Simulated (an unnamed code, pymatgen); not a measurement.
**Simulating diffraction from FeCu₂**

Aim: the powder lines of FeCu2, from the structure by a short script. The structure is made up (other elements in a known structure type) and was relaxed with DFT (PBE) in that symmetry; it need not be stable.

Library: pymatgen 2026.9.24; kinematic powder X-ray diffraction, neutral independent atoms without anomalous dispersion, Lorentz-polarisation factor of an unpolarised beam without monochromator. For the neutron runs: kinematic powder neutron diffraction, constant wavelength, bound coherent scattering lengths of natural elements, Lorentz factor 1/(sin² θ cos θ), nuclear scattering alone.

## Run 1: X-rays of λ = 0.5 Å

sample.cif:

```cif
data_sample
_cell_length_a 2.53965
_cell_length_b 2.53965
_cell_length_c 11.10060
_cell_angle_alpha 90.0000
_cell_angle_beta 90.0000
_cell_angle_gamma 90.0000
_space_group_name_H-M_alt 'I4/mmm'
_space_group_IT_number 139
loop_
_space_group_symop_operation_xyz
  'x,y,z'
  '-x,-y,-z'
  '-y,x,z'
  'y,-x,-z'
  '-x,-y,z'
  'x,y,-z'
  'y,-x,z'
  '-y,x,-z'
  'x,-y,-z'
  '-x,y,z'
  '-y,-x,-z'
  'y,x,z'
  '-x,y,-z'
  'x,-y,z'
  'y,x,-z'
  '-y,-x,z'
  'x+1/2,y+1/2,z+1/2'
  '-x+1/2,-y+1/2,-z+1/2'
  '-y+1/2,x+1/2,z+1/2'
  'y+1/2,-x+1/2,-z+1/2'
  '-x+1/2,-y+1/2,z+1/2'
  'x+1/2,y+1/2,-z+1/2'
  'y+1/2,-x+1/2,z+1/2'
  '-y+1/2,x+1/2,-z+1/2'
  'x+1/2,-y+1/2,-z+1/2'
  '-x+1/2,y+1/2,z+1/2'
  '-y+1/2,-x+1/2,-z+1/2'
  'y+1/2,x+1/2,z+1/2'
  '-x+1/2,y+1/2,-z+1/2'
  'x+1/2,-y+1/2,z+1/2'
  'y+1/2,x+1/2,-z+1/2'
  '-y+1/2,-x+1/2,z+1/2'
loop_
_atom_site_label
_atom_site_type_symbol
_atom_site_fract_x
_atom_site_fract_y
_atom_site_fract_z
_atom_site_occupancy
  Cu1 Cu 0.500000 0.500000 0.16669 1
  Fe1 Fe 0.000000 0.000000 0.000000 1
```

Contents of run.py:

```python
from pymatgen.analysis.diffraction.xrd import XRDCalculator
from pymatgen.core import Structure

s = Structure.from_file("sample.cif")
print(s.composition.formula, "|", len(s), "sites | density %.3f g/cm^3" % s.density)
calc = XRDCalculator(wavelength=0.5)
pat = calc.get_pattern(s, two_theta_range=(1, 35))
rows = sorted(zip(pat.y, pat.x, pat.d_hkls, pat.hkls), key=lambda r: -r[0])[:25]
print("the strongest lines\n     I   2theta       d  hkl")
for i, tt, d, hkls in rows:
    print("%6.1f %8.3f %7.4f  " % (i, tt, d) + " ".join("(" + " ".join(map(str, h["hkl"])) + ")x%d" % h["multiplicity"] for h in hkls))
```

```console
$ python run.py
```

```text
Fe2 Cu4 | 6 sites | density 8.486 g/cm^3
the strongest lines
     I   2theta       d  hkl
 100.0   13.714  2.0939  (1 0 3)x8
  31.7   16.005  1.7958  (1 1 0)x4
  22.7   26.624  1.0858  (2 1 3)x16
  21.3   22.374  1.2886  (1 1 6)x8
  17.3   15.532  1.8501  (0 0 6)x2
  12.3   26.045  1.1095  (1 0 9)x8
  10.1   22.709  1.2698  (2 0 0)x4
   9.9   27.630  1.0469  (2 0 6)x8
   7.7   34.822  0.8355  (2 1 9)x16
   2.6   32.333  0.8979  (2 2 0)x4
   1.5   31.359  0.9251  (0 0 12)x2
   0.5    5.163  5.5503  (0 0 2)x2
   0.4   11.591  2.4757  (1 0 1)x8
   0.2   16.827  1.7086  (1 1 2)x8
   0.2   17.204  1.6715  (1 0 5)x8
   0.1   10.337  2.7752  (0 0 4)x2
   0.1   19.090  1.5077  (1 1 4)x8
   0.1   25.567  1.1299  (2 1 1)x16
   0.1   21.422  1.3451  (1 0 7)x8
   0.1   23.304  1.2378  (2 0 2)x8
   0.1   28.629  1.0111  (2 1 5)x16
   0.0   25.008  1.1547  (2 0 4)x8
   0.0   26.322  1.0980  (1 1 8)x8
   0.0   31.418  0.9234  (2 1 7)x16
   0.0   20.759  1.3876  (0 0 8)x2
```

Time and hardware: 1.1 s on 4 threads of Intel(R) Xeon(R) Platinum 8488C (Sapphire Rapids) (shared host), peak memory 0.16 GiB.

25 lines are printed; the strongest is 103 at 13.71° (d = 2.094 Å).

## Run 2: neutrons of λ = 2.52 Å

POSCAR:

```
sample
1.0
    2.5396496900     0.0000000000     0.0000000000
    0.0000000000     2.5396496900     0.0000000000
    0.0000000000     0.0000000000    11.1006044200
Cu Fe
4 2
Direct
0.50000000 0.50000000 0.16669000
0.00000000 0.00000000 0.33331000
0.00000000 0.00000000 0.66669000
0.50000000 0.50000000 0.83331000
0.00000000 0.00000000 0.00000000
0.50000000 0.50000000 0.50000000
```

run.py:

```python
from pymatgen.analysis.diffraction.neutron import NDCalculator
from pymatgen.core import Structure

s = Structure.from_file("POSCAR")
print(s.composition.formula, "|", len(s), "sites | density %.3f g/cm^3" % s.density)
calc = NDCalculator(wavelength=2.52, debye_waller_factors={"Cu": 0.73, "Fe": 0.85})
pat = calc.get_pattern(s, two_theta_range=(10, 150))
print("two_theta,d_spacing,intensity,reflections")
for tt, d, i, hkls in zip(pat.x, pat.d_hkls, pat.y, pat.hkls):
    if i < 1:
        continue
    print(f"{tt:.3f},{d:.4f},{i:.2f}," + " ".join("(" + " ".join(map(str, h["hkl"])) + ")x%d" % h["multiplicity"] for h in hkls))
```

```console
$ python run.py
```

```text
Fe2 Cu4 | 6 sites | density 8.486 g/cm^3
two_theta,d_spacing,intensity,reflections
73.990,2.0939,100.00,(1 0 3)x8
85.851,1.8501,20.77,(0 0 6)x2
89.117,1.7958,39.93,(1 1 0)x4
```

Run time: 1.2 s on 4 threads of Intel(R) Xeon(R) Platinum 8488C (Sapphire Rapids) (shared host), peak memory 0.16 GiB.

3 lines are printed; the strongest is 103 at 73.99° (d = 2.094 Å).

## Run 3: Co Kα (mean) X-rays, λ = 1.79026 Å

File run.py:

```python
from pymatgen.analysis.diffraction.xrd import XRDCalculator
from pymatgen.io.cif import CifParser

s = CifParser("sample.cif", occupancy_tolerance=1.01).parse_structures(primitive=False)[0]
print(s.composition.formula, "|", len(s), "sites | density %.3f g/cm^3" % s.density)
calc = XRDCalculator(wavelength="CoKa", debye_waller_factors={"Cu": 0.5, "Fe": 0.53})
pat = calc.get_pattern(s, two_theta_range=(0, 90))
rows = sorted(zip(pat.y, pat.x, pat.d_hkls, pat.hkls), key=lambda r: -r[0])[:25]
print("the strongest lines\n     I   2theta       d  hkl")
for i, tt, d, hkls in rows:
    print("%6.1f %8.3f %7.4f  " % (i, tt, d) + " ".join("(" + " ".join(map(str, h["hkl"])) + ")x%d" % h["multiplicity"] for h in hkls))
```

```console
$ python run.py
```

```text
Fe2 Cu4 | 6 sites | density 8.486 g/cm^3
the strongest lines
     I   2theta       d  hkl
 100.0   50.617  2.0939  (1 0 3)x8
  29.1   59.796  1.7958  (1 1 0)x4
  18.0   88.000  1.2886  (1 1 6)x8
  16.2   57.871  1.8501  (0 0 6)x2
   8.6   89.647  1.2698  (2 0 0)x4
   0.7   18.562  5.5503  (0 0 2)x2
   0.5   42.393  2.4757  (1 0 1)x8
   0.2   37.635  2.7752  (0 0 4)x2
   0.2   63.188  1.7086  (1 1 2)x8
   0.1   64.760  1.6715  (1 0 5)x8
   0.1   72.842  1.5077  (1 1 4)x8
   0.1   83.437  1.3451  (1 0 7)x8
   0.0   80.347  1.3876  (0 0 8)x2
```

Time and hardware: 1.1 s on 4 threads of Intel(R) Xeon(R) Platinum 8488C (Sapphire Rapids), with other jobs on the host, peak memory 0.18 GiB.

13 lines are printed; the strongest is 103 at 50.62° (d = 2.094 Å).

## Run 4

run.py:

```python
from pymatgen.analysis.diffraction.xrd import XRDCalculator
from pymatgen.core import Structure

s = Structure.from_file("sample.cif")
print(s.composition.formula, "|", len(s), "sites | density %.3f g/cm^3" % s.density)
calc = XRDCalculator(wavelength=0.154, debye_waller_factors={"Cu": 0.72, "Fe": 0.59})
pat = calc.get_pattern(s, two_theta_range=(10, 90))
rows = sorted(zip(pat.y, pat.x, pat.d_hkls, pat.hkls), key=lambda r: -r[0])[:25]
print("the strongest lines\n     I   2theta       d  hkl")
for i, tt, d, hkls in rows:
    print("%6.1f %8.3f %7.4f  " % (i, tt, d) + " ".join("(" + " ".join(map(str, h["hkl"])) + ")x%d" % h["multiplicity"] for h in hkls))
```

```console
$ python run.py
```

```text
Fe2 Cu4 | 6 sites | density 8.486 g/cm^3
the strongest lines
     I   2theta       d  hkl
 100.0   10.576  0.8355  (2 1 9)x16
  51.8   11.999  0.7367  (3 1 6)x16
  46.9   10.708  0.8252  (3 0 3)x8
  46.1   10.745  0.8224  (1 1 12)x8
  42.0   10.940  0.8078  (2 2 6)x8
  40.8   11.004  0.8031  (3 1 0)x8
  37.1   12.778  0.6919  (3 2 3)x16
  28.0   11.822  0.7477  (2 0 12)x8
  21.4   12.443  0.7105  (1 0 15)x8
  20.8   14.268  0.6200  (2 1 15)x16
  19.4   12.668  0.6980  (3 0 9)x8
  19.3   14.464  0.6117  (3 2 9)x16
  18.7   14.561  0.6076  (4 1 3)x16
  18.5   14.589  0.6064  (3 1 12)x16
  12.7   13.728  0.6443  (2 2 12)x8
  11.1   16.065  0.5511  (4 1 9)x16
  10.3   16.308  0.5429  (4 2 6)x16
  10.1   17.604  0.5032  (4 3 3)x16 (5 0 3)x8
   8.8   14.733  0.6005  (4 0 6)x8
   7.5   15.172  0.5833  (1 1 18)x8
   7.3   17.360  0.5102  (3 2 15)x16
   6.6   15.540  0.5695  (3 3 6)x8
   6.6   18.872  0.4697  (5 0 9)x8 (4 3 9)x16
   6.5   15.586  0.5679  (4 2 0)x8
   5.9   15.887  0.5572  (3 0 15)x8
```

Time and hardware: 2.9 s on 4 threads of Intel(R) Xeon(R) Platinum 8488C (Sapphire Rapids), with other jobs on the host, peak memory 0.3 GiB.

What went wrong?

The fault: wavelength typed in nm, read as angstrom. Wavelengths are read in Å: 0.154 nm is 1.54 Å. At a tenth of the wavelength every line of note sits under 10° and the range holds only very high orders. This output isn't the pattern of the compound under the conditions meant.

**Reading.** The cell of run 1 is tetragonal, I4/mmm. All indices obey h+k+l=2n, so the lattice is body-centred (I). The space group sets no further condition on zones or rows. Absences alone leave I4, I-4, I4/m, I422, I4mm, I-4m2, I-42m and I4/mmm; intensities must choose among them.

[Logs are printed without paths, hosts, clocks, repeated set-up lines and the standing remarks that a program may print on its own settings, such as how far it seeks lower states.]

[A formula made up here can match a known compound.]
